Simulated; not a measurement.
# W2COS MXene bilayer, AA: dipole of the cell against applied field, fitted and tested on a withheld row

System: W2COS MXene bilayer, AA, 2 S, 4 W, 2 C and 2 O in the cell. Cell as run: a = 3.167, b = 3.167, c = 30.601 Å, angles 90.0, 90.0, 120.0°, 10 atoms. From the study “W2COS MXene bilayer (AA) in a perpendicular field”.

Method: plane-wave DFT, r2SCAN-D4, built-in PAW; response to a field along the normal, atoms held. The program's warnings: xc potential rough in thin density. There is no gap over 0.03 eV, with or without the field. The main runs have no spin polarisation; a magnetic state could lie lower and would change these results. Spin-orbit coupling is left out, which matters for the bands of elements this heavy.

Results; the value marked ? is withheld:

```csv
applied field (V/Å),dipole of the cell (e·Å)
-0.25,-0.2059
-0.03,-0.0580
0,-0.0379
0.03,-0.0177
0.15,?
0.25,0.1303
```

What dipole of the cell should the row at applied field = 0.15 V/Å hold? Fit a suitable law to the other rows.

**Law.** In a weak field the induced dipole is proportional to the field, so the points should lie on a straight line whose intercept is the permanent dipole. In symbols, p = c0 + c1 F, with dipole of the cell in e·Å.

**Fit.** Least squares on 5 rows: the means are 0 for F and -0.03784 for the value; the sums about the means are Sxx = 0.1268 and Sxy = 0.085259. So c1 = Sxy/Sxx = 0.67239 and c0 = -0.03784 − c1 × 0 = -0.03784.

```csv
applied field (V/Å),computed,fit,computed − fit
-0.25,-0.2059,-0.20594,0.00004
-0.03,-0.0580,-0.05801,0.00001
0,-0.0379,-0.03784,-0.00006
0.03,-0.0177,-0.01767,-0.00003
0.25,0.1303,0.13026,0.00004
```

The slope, 0.672 e Å²/V, is the response of the cell; times 14.40 eV Å it is a polarisability volume α of 9.68 Å³. Over the cell's area of 8.686 Å², 4πα/A = 14 Å, which in a slab model is d (1 − 1/ε).

**Prediction.** At applied field = 0.15 V/Å the law predicts 0.06302 e·Å. The computed value is 0.0630 e·Å, within one unit of its last digit of the prediction. The row lies between fitted rows, so this is an interpolation. The miss is of the size of the rounding of the printed values.

Wall times in the study that this comes from, which may hold more runs than are used here (r2SCAN-D4, W2CSO, 10 atoms, k-mesh 18×18×1, cutoff 500 eV), all on 4 threads of Intel Xeon 6975P-C (Granite Rapids), shared host:

| run | runs | wall time |
| --- | --- | --- |
| SCF, bands and DOS | 2 | 45 to 47 s each |
| SCF and bands | 4 | 25 to 27 s each |

[Logs are printed without paths, hosts, clocks, repeated set-up lines and the standing remarks that a program may print on its own settings, such as how far it seeks lower states.]

[Hosts, paths, dates, database ids (printed as entryN), source tags and the programs' standing remarks are cut or masked in the printed files.]

[Maps of the electrostatic potential energy from the program leave out the sawtooth potential of an applied field or a dipole correction, so their vacuum need not be flat; planar profiles and work functions include it.]
